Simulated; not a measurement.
# 2H-CrTe2 bilayer (AA) in a perpendicular field, part 2 of 3

Wanted: the out-of-plane response of the 2H-CrTe2 bilayer (AA). A positive field points along +c.

Plane-wave DFT, r2SCAN-D4, built-in PAW.

So far. Step 2 (Relaxing the slab): The lattice constant a goes from 3.690 to 3.467 Å.

### Step 3. Single point, field 0

A sawtooth potential applies the field, turning back in the middle of the vacuum. With the dipole correction the typed value is the field outside the slab. The induced dipole is small, so the SCF threshold is tight.

The cell differs from the one that the last finished run ended in (c 50.211 → 29.018 Å).

File input.yaml:

```yaml
crystal:
  lattice:
    - [3.4674491345, 0.0, 0.0]
    - [-1.7337245673, 3.0028990368, 0.0]
    - [0.0, 0.0, 29.0179016402]
  atoms:
    - { symbol: Te, position: [0.3333333333, 0.6666666667, 0.3101533706] }
    - { symbol: Cr, position: [0.0, 0.0, 0.3683214386] }
    - { symbol: Te, position: [0.3333333333, 0.6666666667, 0.4265174804] }
    - { symbol: Te, position: [0.3333333333, 0.6666666667, 0.5734825196] }
    - { symbol: Cr, position: [0.0, 0.0, 0.6316785614] }
    - { symbol: Te, position: [0.3333333333, 0.6666666667, 0.6898466294] }
kpoints:
  mp_grid: { grid: [18, 18, 1] }
  band_path:
    path: [[0, 0, 0], [0.5, 0, 0], [0.33333333, 0.33333333, 0], [0, 0, 0]]
    npoints: 16
hamiltonian:
  xc: r2scan
  dispersion: d4
scf:
  occupations: { method: fermi_dirac, width: 0.02585 }
  convergence: { dr2_threshold: 1.0e-10 }
efield:
  axis: 3
  dipole_correction: true
  ramp_position: 0.97
  ramp_width: 0.06
  amplitude: 0
output:
  dos: { projected: true, e_range: [-6, 5] }
  bader: true
  write_potential: true
  write_density: true
  volumetric_format: npy
  elf: true
```

Command:

```bash
> dft run input.yaml --threads 4 --pin off --max-ram 12288MiB --backend cpu --events-out ev --progress --plain --runs-dir out
```

Numbers of over 12 decimals in the logs are rounded to 6 here.

Log:

```text
[...]
Crystal: 6 atoms, lattice volume = 302.146 Å³
Basis set: ecut = 500 eV, 7701 PW (Γ), exchange–correlation on 108×108×864 points (64 copies of the dense FFT grid, shifted against one another)
Bands: 56, of which v1, the nominal top of the filled ones, is band 46 counted from 1 (45 counted from 0)
Symmetry: 6 space group operations
k-points: 37 of 324 (time reversal used)
[...]
SCF iter   1: F=—  HF=-34745.433548 eV  |F-HF|=—  |Δ(HF+E_count)|=         —  Δρ=1.17e-2  dr2=6.57e-1  dr2_τ=3.08e-2  ethr=1.77e-3  p=0.000 e·Å  D=1.39e-13 V/Å  ΔV_dip=-0.00 eV  dr2_dipole=1.27e-7  V_vac-E_F(+/−)=4.35/4.35 eV  ⟨swp⟩=11.8  Hψ=9499  notcnv=0  defer=1
efield: sawtooth ramp at fractional position 0.9700 (set: `efield.ramp_position`, or a place that a band, a saddle search or an elastic batch's reference lends), width 0.0600; the density the first Hamiltonian is built on has a dipole p = 0.000 e·Å; the dipole correction subtracts the counter field D = 1.39e-13 V/Å, which shifts the + side's vacuum level by -0.00 eV against the − side's; the planar-averaged density in the ramp window peaks in size at 1.7e-5 e/Å³
[...]
SCF iter   2: F=—  HF=-34745.744726 eV  |F-HF|=—  |Δ(HF+E_count)|=   3.11e-1  Δρ=3.09e-2  dr2=4.29e0  dr2_τ=8.73e-2  ethr=7.14e-4  p=0.000 e·Å  D=4.61e-5 V/Å  ΔV_dip=-0.00 eV  dr2_dipole=2.94e-7  V_vac-E_F(+/−)=5.24/5.24 eV  ⟨swp⟩=3.3  Hψ=4614  notcnv=0  defer=85  recentre
[...]
SCF iter  17: F=-34745.444914 eV  HF=-34745.444914 eV  |F-HF|=7.28e-11  |Δ(HF+E_count)|=  1.16e-10  Δρ=7.08e-8  dr2=2.48e-11  dr2_τ=4.09e-13  ethr=1.00e-12  p=-0.000 e·Å  D=-3.55e-8 V/Å  ΔV_dip=0.00 eV  dr2_dipole=3.25e-13  V_vac-E_F(+/−)=4.67/4.67 eV  ⟨swp⟩=10.5  Hψ=6635  notcnv=0
SCF 1 converged in 17 iterations: F = -34745.444914 eV  dr2 = 2.48e-11
[...]
NSCF: frozen V_eff on 49 k-points
efield: sawtooth ramp at fractional position 0.9700 (kept from the solve that this one continues, or follows in the run), width 0.0600; the density the first Hamiltonian is built on has a dipole p = -0.000 e·Å; the dipole correction subtracts the counter field D = -3.55e-8 V/Å, which shifts the + side's vacuum level by +0.00 eV against the − side's; the planar-averaged density in the ramp window peaks in size at 1.1e-6 e/Å³
[...]
SCF converged after 17 iterations
Free energy (F): -34745.444914 eV
[...]
Internal energy: -34745.444913 eV  (E = F + TS)
E sigma→0 (E₀):  -34745.444914 eV
Entropy (-TS):   -0.000001 eV (-0.000 meV/atom)
Fermi energy:    3.123851 eV
Dipole field:    D = 0.000001 V/Å  (p = 0.000001 e·Å, saw-weighted, corrected)
Work function:   Φ+ = 4.6666 eV   Φ− = 4.6666 eV
Levels:          The Fermi level and band energies are counted from a zero that moves with the ramp; work functions are not
[...]
--- Band table (eV; the first three rows and the last of 37) ---
  k-point 0: bands = [... 42 lower, 2.0837, 2.0837, 2.5052, 2.7162, 6.0614, 6.0614, 6.1084, 6.1084, ... 6 higher]
  k-point 1: bands = [... 42 lower, 2.0577, 2.1018, 2.5060, 2.7092, 5.7801, 5.8391, 5.8413, 5.8841, ... 6 higher]
  k-point 2: bands = [... 42 lower, 1.9628, 2.1128, 2.4981, 2.6778, 5.1440, 5.2279, 5.2715, 5.3399, ... 6 higher]
  k-point 36: bands = [... 42 lower, 1.3076, 1.5674, 2.8253, 2.8444, 3.4090, 3.4118, 4.1458, 4.2600, ... 6 higher]
--- Bader charges: 6 sites ---
  site symbol  charge [e]  shift [e]
     0     Te     -0.3820     0.0001
     1     Cr      0.7635     0.0001
     2     Te     -0.3816     0.0001
     3     Te     -0.3816     0.0001
     4     Cr      0.7635     0.0001
     5     Te     -0.3820     0.0001
  estimated error of the sums over rays = 8.8e-4 e
```

Wall time 86 s (4 threads of Arm Neoverse V1, shared host); peak memory 1.7 GiB.

Numbers from this step:

| Property | Result |
| --- | --- |
| dipole along the normal | 9.82e-7 e·Å |
| gap along the path | 0.5646 eV |
| smallest direct gap along the path | 0.5646 eV |
| ionisation energy, upper face | 4.946 eV |
| electron affinity, upper face | 4.381 eV |
| gap, the smaller of path and mesh | 0.5646 eV |

Running mean over a fixed 2.6 Å (it still follows the layers) of the planar mean; the ramp of the sawtooth is left out. Electron's electrostatic potential energy less the Fermi level against z:

z (Å), electron's electrostatic potential energy less the Fermi level (eV) and a bar from the least value:
```
        4       4.67 ##############################
        5       4.66 ##############################
        6       4.59 ##############################
        7       3.39 ##########################
        8       0.84 ###################
        9      -2.68 #########
       10      -5.18 ##
       11      -5.88 
       12      -4.03 #####
       13      -0.41 ################
       14       1.98 ######################
       15       2.02 ######################
       16      -0.35 ################
       17      -3.97 #####
       18      -5.84 
       19      -5.21 ##
       20      -2.75 #########
       21       0.79 ###################
       22       3.33 ##########################
       23       4.59 ##############################
       24       4.66 ##############################
       25       4.67 ##############################
```

The density of states has structure finer than the step of the table below, so its rows give means over 0.2 eV, whole bins alone (the curve runs from -6 to 2.27 eV). Peaks (eV: height): -1.81: 19.0, -1.53: 15.0, -1.42: 14.1, -0.62: 15.6, 0.62: 13.2, 0.67: 15.2, 0.73: 14.7.

Table of density of states by energy, zero at the Fermi level of the run, which the smearing sets inside the gap; means over each step:

| energy (eV) | density of states (states/eV a cell) |
| --- | --- |
| -5.8 | 1.90 |
| -5.6 | 2.57 |
| -5.4 | 3.62 |
| -5.2 | 4.21 |
| -5.0 | 4.57 |
| -4.8 | 5.86 |
| -4.6 | 3.09 |
| -4.4 | 1.97 |
| -4.2 | 2.95 |
| -4.0 | 5.17 |
| -3.8 | 6.33 |
| -3.6 | 5.10 |
| -3.4 | 3.46 |
| -3.2 | 3.15 |
| -3.0 | 3.19 |
| -2.8 | 3.93 |
| -2.6 | 5.11 |
| -2.4 | 5.46 |
| -2.2 | 4.91 |
| -2.0 | 4.40 |
| -1.8 | 9.14 |
| -1.6 | 9.59 |
| -1.4 | 9.44 |
| -1.2 | 5.43 |
| -1.0 | 3.77 |
| -0.8 | 6.39 |
| -0.6 | 9.30 |
| -0.4 | 3.72 |
| -0.2 | 0.0711 |
| 0.0 | 0 |
| 0.2 | 0.0562 |
| 0.4 | 3.48 |
| 0.6 | 10.5 |
| 0.8 | 10.5 |
| 1.0 | 5.32 |
| 1.2 | 4.85 |
| 1.4 | 6.69 |
| 1.6 | 5.10 |
| 1.8 | 3.74 |
| 2.0 | 2.80 |

Projected DOS per atom over height of the atomic layer and energy from the Fermi level. Layers: Te Cr Te Te Cr Te from below.

Ten even steps from '_' (0.01 states/eV) to '@' (3.90 states/eV), each cell a mean:
```
__..____..__
..::....::..
..==....==..
..++....++..
__@@....@@__
____________
____________
__##____##__
__--____--__
::==::::==::
--++----++--
..::....::..
..--....--..
............
............
::..::::..::
::..::::..::
..__....__..
::..::::..::
::__::::__::
..__....__..
____________
```
Columns: height of the atomic layer (Å) from 9 to 20.0 (not evenly spaced); rows upwards: energy from the Fermi level (eV) from -5.96 to 2.23.

The electronic bands at the labelled points (eV, zero at the Fermi level of the run, which the smearing sets inside the gap):

| point | band 43 | band 44 | band 45 | band 46 | band 47 | band 48 | band 49 | band 50 |
| --- | --- | --- | --- | --- | --- | --- | --- | --- |
| Γ | -1.04 | -1.04 | -0.62 | -0.41 | 2.94 | 2.94 | 2.98 | 2.98 |
| halfway | -1.34 | -1.33 | -0.83 | -0.76 | 0.82 | 0.95 | 1.40 | 1.50 |
| M | -1.00 | -0.93 | -0.92 | -0.90 | 0.50 | 0.51 | 0.68 | 0.71 |
| halfway | -1.81 | -1.53 | -0.49 | -0.46 | 0.46 | 0.47 | 0.86 | 0.93 |
| K | -1.82 | -1.56 | -0.30 | -0.28 | 0.29 | 0.29 | 1.02 | 1.14 |
| halfway | -1.42 | -1.09 | -0.72 | -0.68 | 0.71 | 0.83 | 0.94 | 0.99 |
| Γ | -1.04 | -1.04 | -0.62 | -0.41 | 2.94 | 2.94 | 2.98 | 2.98 |

Electrostatic potential energy in the ca plane at fractional y = 0.667, with atoms of Te within 0.2 Å of it. With pseudopotentials it is smooth inside the atoms' cores, unlike the true potential.

Ten even steps from '0' (-15 eV) to '9' (41 eV), each cell a mean:
```
44444444444444443333333222233333334443333333
44444444444444443333333222233333344443333333
44444444444444443332223222232223334443332223
44444444444444443210002333210001334443310001
44444444444444433104620233203640233433104630
44444444444444433039970233108982133433129970
44444444444444433028950233106971133433117960
44444444444444433201101233200100234433200100
44444444444444443321112322321112334443321112
```
Columns run along c (16.0 Å, from fractional 0.06 to 0.61 of the cell; values clipped at the 3rd and 97th percentile), rows up along a (3.5 Å). Atoms in or near the plane, at fractional coordinates: Te at (0.31, 0.33), Te at (0.43, 0.33), Te at (0.57, 0.33).

Valence density in the ca plane at fractional y = 0.667, with atoms of Te within 0.2 Å of it. It is the smooth field of the valence electrons, not physical close to the nuclei.

Ten steps, logarithmic in the rise over the least value, from '0' (0 e/Å³) to '9' (15 e/Å³), each cell a mean:
```
00000000000000000011111122111111000000011111
00000000000000000011111122111110000000001111
00000000000000000112222222222221100000112222
00000000000000001233432211233432100001123433
00000000000000001357863211247874210001247864
00000000000000002379984212258996310001369985
00000000000000001368974212248985310001358984
00000000000000001245643211235653210001235653
00000000000000000122322211223322100000122332
```
Columns run along c (16.0 Å, from fractional 0.06 to 0.61 of the cell), rows up along a (3.5 Å). Atoms in or near the plane, at fractional coordinates: Te at (0.31, 0.33), Te at (0.43, 0.33), Te at (0.57, 0.33).

ELF in the ca plane at fractional y = 0.667, with atoms of Te within 0.2 Å of it. It is the smooth field of the valence electrons, not physical close to the nuclei.

Ten even steps from '0' (0.00) to '9' (0.86), each cell a mean:
```
00000000000000001234453111135443210001234453
00000000000000000112332111123321000000012332
00000000000000124566665211356666530003566665
00000000000002478875557523665567872027875556
00000000000025799852135533552126893049862125
00000000000136899730014433430004894049840003
00000000000025899740014533541015894049851014
00000000000013689864346533664346883038864346
00000000000001257776666412476667751015776667
```
Columns run along c (16.0 Å, from fractional 0.06 to 0.61 of the cell), rows up along a (3.5 Å). Atoms in or near the plane, at fractional coordinates: Te at (0.31, 0.33), Te at (0.43, 0.33), Te at (0.57, 0.33).

The gap is 0.56 eV, with the valence edge 4.95 eV and the conduction edge 4.38 eV under the upper vacuum level. Spin-orbit coupling, left out in this run, matters for the bands of elements this heavy.

### Step 4. Atoms held, field 0.1 V/Å

Edit input.yaml of step 3 so:

```diff
@@ -26,8 +26,6 @@
   dipole_correction: true
-  ramp_position: 0.97
-  ramp_width: 0.06
-  amplitude: 0
+  ramp_position: 0.9683
+  ramp_width: 0.0634
+  amplitude: 0.1
 output:
-  dos: { projected: true, e_range: [-6, 5] }
-  bader: true
   write_potential: true
@@ -35,2 +33 @@
   volumetric_format: npy
-  elf: true
```

Log:

```text
[...]
Crystal: 6 atoms, lattice volume = 302.146 Å³
Basis set: ecut = 500 eV, 7701 PW (Γ), exchange–correlation on 108×108×864 points (64 copies of the dense FFT grid, shifted against one another)
Bands: 56, of which v1, the nominal top of the filled ones, is band 46 counted from 1 (45 counted from 0)
Symmetry: 6 space group operations
k-points: 37 of 324 (time reversal used)
[...]
k-point 0: bands = [... 42 lower, 2.1499, 2.1499, 2.4861, 2.7350, 6.0217, 6.0217, 6.0421, 6.0421, ... 6 higher]
  k-point 1: bands = [... 42 lower, 2.1052, 2.1488, 2.4874, 2.7283, 5.7461, 5.7703, 5.9039, 5.9224, ... 6 higher]
  k-point 2: bands = [... 42 lower, 1.9797, 2.1340, 2.4795, 2.6981, 5.1110, 5.2014, 5.2933, 5.3757, ... 6 higher]
  k-point 36: bands = [... 42 lower, 1.2907, 1.5837, 2.7657, 2.9031, 3.3418, 3.4780, 4.1134, 4.2817, ... 6 higher]
[key lines of the parts left out:]
SCF converged after 18 iterations
Free energy (F): -34745.448477 eV
Fermi energy:    3.122771 eV
Dipole field:    D = 0.042683 V/Å  (p = 0.071270 e·Å, saw-weighted, corrected)
```

Wall time 77 s (4 threads); peak memory 1.7 GiB; 5.1 min of CPU time.

The dipole is 0.0713 e·Å, and the gap 0.439 eV.

### Step 5. Atoms held, field -0.1 V/Å

Edit input.yaml of step 4 so:

```diff
@@ -28,3 +28,3 @@
   ramp_width: 0.0634
-  amplitude: 0.1
+  amplitude: -0.1
 output:
```

Log:

```text
[...]
Crystal: 6 atoms, lattice volume = 302.146 Å³
Basis set: ecut = 500 eV, 7701 PW (Γ), exchange–correlation on 108×108×864 points (64 copies of the dense FFT grid, shifted against one another)
Bands: 56, of which v1, the nominal top of the filled ones, is band 46 counted from 1 (45 counted from 0)
Symmetry: 6 space group operations
k-points: 37 of 324 (time reversal used)
[...]
k-point 0: bands = [... 42 lower, 2.1499, 2.1499, 2.4861, 2.7350, 6.0217, 6.0217, 6.0421, 6.0421, ... 6 higher]
  k-point 1: bands = [... 42 lower, 2.1052, 2.1488, 2.4874, 2.7283, 5.7461, 5.7703, 5.9039, 5.9224, ... 6 higher]
  k-point 2: bands = [... 42 lower, 1.9797, 2.1340, 2.4795, 2.6981, 5.1110, 5.2014, 5.2933, 5.3757, ... 6 higher]
  k-point 36: bands = [... 42 lower, 1.2907, 1.5837, 2.7657, 2.9031, 3.3419, 3.4780, 4.1134, 4.2817, ... 6 higher]
[key lines of the parts left out:]
SCF converged after 19 iterations
Free energy (F): -34745.448477 eV
Fermi energy:    3.122773 eV
Dipole field:    D = -0.042680 V/Å  (p = -0.071265 e·Å, saw-weighted, corrected)
```

Run time: 78 s. Hardware: 4 threads; peak memory 1.7 GiB; 5.1 min of CPU time.

The dipole is -0.0713 e·Å, and the gap 0.439 eV.

### Step 6. Atoms held, field 0.2 V/Å

Edit input.yaml of step 5 so:

```diff
@@ -28,3 +28,3 @@
   ramp_width: 0.0634
-  amplitude: -0.1
+  amplitude: 0.2
 output:
```

Log:

```text
[...]
Crystal: 6 atoms, lattice volume = 302.146 Å³
Basis set: ecut = 500 eV, 7701 PW (Γ), exchange–correlation on 108×108×864 points (64 copies of the dense FFT grid, shifted against one another)
Bands: 56, of which v1, the nominal top of the filled ones, is band 46 counted from 1 (45 counted from 0)
Symmetry: 6 space group operations
k-points: 37 of 324 (time reversal used)
[...]
k-point 0: bands = [... 42 lower, 2.2155, 2.2155, 2.4421, 2.7782, 5.9554, 5.9554, 5.9759, 5.9759, ... 6 higher]
  k-point 1: bands = [... 42 lower, 2.1709, 2.2088, 2.4459, 2.7718, 5.6823, 5.7040, 5.8565, 5.9484, ... 6 higher]
  k-point 2: bands = [... 42 lower, 2.0454, 2.1746, 2.4411, 2.7431, 5.0503, 5.1427, 5.3465, 5.4362, ... 6 higher]
  k-point 36: bands = [... 42 lower, 1.2492, 1.6232, 2.6978, 2.9683, 3.2736, 3.5436, 4.0542, 4.2199, ... 6 higher]
[key lines of the parts left out:]
SCF converged after 22 iterations
Free energy (F): -34745.459171 eV
Fermi energy:    3.121221 eV
Dipole field:    D = 0.085448 V/Å  (p = 0.142678 e·Å, saw-weighted, corrected)
```

Elapsed: 86 s, on 4 threads; peak memory 1.7 GiB; 5.7 min of CPU time.

The dipole is 0.143 e·Å, and the gap 0.305 eV.

### Step 7. Atoms held, field -0.2 V/Å

Edit input.yaml of step 6 so:

```diff
@@ -28,3 +28,3 @@
   ramp_width: 0.0634
-  amplitude: 0.2
+  amplitude: -0.2
 output:
```

Log:

```text
[...]
Crystal: 6 atoms, lattice volume = 302.146 Å³
Basis set: ecut = 500 eV, 7701 PW (Γ), exchange–correlation on 108×108×864 points (64 copies of the dense FFT grid, shifted against one another)
Bands: 56, of which v1, the nominal top of the filled ones, is band 46 counted from 1 (45 counted from 0)
Symmetry: 6 space group operations
k-points: 37 of 324 (time reversal used)
[...]
k-point 0: bands = [... 42 lower, 2.2155, 2.2155, 2.4421, 2.7782, 5.9554, 5.9554, 5.9759, 5.9759, ... 6 higher]
  k-point 1: bands = [... 42 lower, 2.1709, 2.2088, 2.4459, 2.7718, 5.6823, 5.7040, 5.8565, 5.9484, ... 6 higher]
  k-point 2: bands = [... 42 lower, 2.0454, 2.1746, 2.4411, 2.7431, 5.0503, 5.1427, 5.3465, 5.4362, ... 6 higher]
  k-point 36: bands = [... 42 lower, 1.2492, 1.6232, 2.6978, 2.9683, 3.2736, 3.5436, 4.0542, 4.2199, ... 6 higher]
[key lines of the parts left out:]
SCF converged after 22 iterations
Free energy (F): -34745.459171 eV
Fermi energy:    3.121221 eV
Dipole field:    D = -0.085448 V/Å  (p = -0.142678 e·Å, saw-weighted, corrected)
```

Elapsed: 84 s, on 4 threads; peak memory 1.7 GiB.

The dipole is -0.143 e·Å, and the gap 0.305 eV.

### Step 8. Single point, field 0.35 V/Å

Edit input.yaml of step 7 so:

```diff
@@ -26,6 +26,8 @@
   dipole_correction: true
-  ramp_position: 0.9683
-  ramp_width: 0.0634
-  amplitude: -0.2
+  ramp_position: 0.9481
+  ramp_width: 0.1038
+  amplitude: 0.35
 output:
+  dos: { projected: true, e_range: [-6, 5] }
+  bader: true
   write_potential: true
@@ -33 +35,2 @@
   volumetric_format: npy
+  elf: true
```

Log:

```text
[...]
Crystal: 6 atoms, lattice volume = 302.146 Å³
Basis set: ecut = 500 eV, 7701 PW (Γ), exchange–correlation on 108×108×864 points (64 copies of the dense FFT grid, shifted against one another)
Bands: 56, of which v1, the nominal top of the filled ones, is band 46 counted from 1 (45 counted from 0)
Symmetry: 6 space group operations
k-points: 37 of 324 (time reversal used)
[...]
k-point 36: bands = [... 42 lower, 1.1798, 1.6873, 2.6113, 3.0468, 3.1872, 3.6229, 3.9716, 4.1361, ... 6 higher]
--- Bader charges: 6 sites ---
  site symbol  charge [e]  shift [e]
     0     Te     -0.4026     0.0000
     1     Cr      0.7635     0.0001
     2     Te     -0.3683     0.0001
     3     Te     -0.3948     0.0000
     4     Cr      0.7634     0.0001
     5     Te     -0.3612     0.0001
  estimated error of the sums over rays = 8.9e-4 e
[key lines of the parts left out:]
SCF converged after 27 iterations
Free energy (F): -34745.488705 eV
Fermi energy:    3.117348 eV
Dipole field:    D = 0.150853 V/Å  (p = 0.251888 e·Å, saw-weighted, corrected)
```

Elapsed: 1.8 min, on 4 threads; peak memory 1.7 GiB; 6.9 min of CPU time.

The dipole is 0.252 e·Å, and the gap 0.140 eV.

(Part 2 of 3 ends here.)

[Logs are printed without paths, hosts, clocks, repeated set-up lines and the standing remarks that a program may print on its own settings, such as how far it seeks lower states.]

[Hosts, paths, dates, database ids (printed as entryN), source tags and the programs' standing remarks are cut or masked in the printed files.]

[Maps of the electrostatic potential energy from the program leave out the sawtooth potential of an applied field or a dipole correction, so their vacuum need not be flat; planar profiles and work functions include it.]

[The density of states shown here was stored with 400 of the rows of the run's finer table, so its peaks can read low, often by over a quarter, or be missed, and its means over a window can be off by a tenth or more.]
